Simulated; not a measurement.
# Calculated records

```xyz
3
Lattice="3.906 0.000 0.000 -1.953 3.382 0.000 0.000 0.000 21.033" Properties=species:S:1:pos:R:3 subject="1T-NiI2 monolayer in a perpendicular field" method="plane-wave DFT, PBE-D3(BJ), built-in PAW (set soft_1); PAW set soft_1 (and 1 further level or step)" program="unnamed code" settings_of_one_run="cutoff 420 eV, 12×12×1 k-mesh, smearing width 0.02585 eV, collinear spin, 1 layers, stack 1T-NiI2 monolayer, PAW set soft 1, starting moments 0.22 1.26 0.22 μB" cost="4 runs, 5 min in all on 2 threads of Intel Xeon Platinum 8259CL at 2.50GHz (Skylake/Cascade Lake), shared host (the runs of this entry)" notes="The run is spin-polarised, with a total moment of 2.00 μB a cell (absolute 2.08). The program’s warnings: stability check not made and xc potential rough in thin density. Semilocal functionals give gaps that are too small, and excitons are not included. Spin-orbit coupling is left out, which matters for the bands of elements this heavy." gap_without_field="0.289 eV" ionisation_energy_upper_face="5.11 eV" electron_affinity_upper_face="4.82 eV" equivalent_conductor_thickness_atoms_held="5.38 Å"
I     1.953    1.127    9.000
Ni    0.000    0.000   10.517
I     0.000    2.255   12.033
```

```xyz
3
Lattice="3.592 0.000 0.000 -1.796 3.111 0.000 0.000 0.000 19.926" Properties=species:S:1:pos:R:3 subject="1T-CaF2 monolayer in a perpendicular field" method="plane-wave DFT, PBE-D3(BJ), built-in PAW (set soft_1); PAW set soft_1 (and 1 further level or step)" program="unnamed code" settings_of_one_run="cutoff 420 eV, 18×18×1 k-mesh, smearing width 0.02585 eV, 1 layers, stack 1T-CaF2 monolayer, PAW set soft 1" cost="4 runs, 54 s in all on 2 threads of Intel Xeon Platinum 8259CL at 2.50GHz (Skylake/Cascade Lake), shared host (the runs of this entry)" notes="The program’s warnings: xc potential rough in thin density. Semilocal functionals give gaps that are too small, and excitons are not included." gap_without_field="7.13 eV" ionisation_energy_upper_face="8.85 eV" electron_affinity_upper_face="1.71 eV" equivalent_conductor_thickness_atoms_held="2.10 Å"
F     1.796    1.037    9.000
Ca    0.000    0.000    9.963
F     0.000    2.074   10.926
```

[Logs are printed without paths, hosts, clocks, repeated set-up lines and the standing remarks that a program may print on its own settings, such as how far it seeks lower states.]

[Hosts, paths, dates, database ids (printed as entryN), source tags and the programs' standing remarks are cut or masked in the printed files.]

[Maps of the electrostatic potential energy from the program leave out the sawtooth potential of an applied field or a dipole correction, so their vacuum need not be flat; planar profiles and work functions include it.]
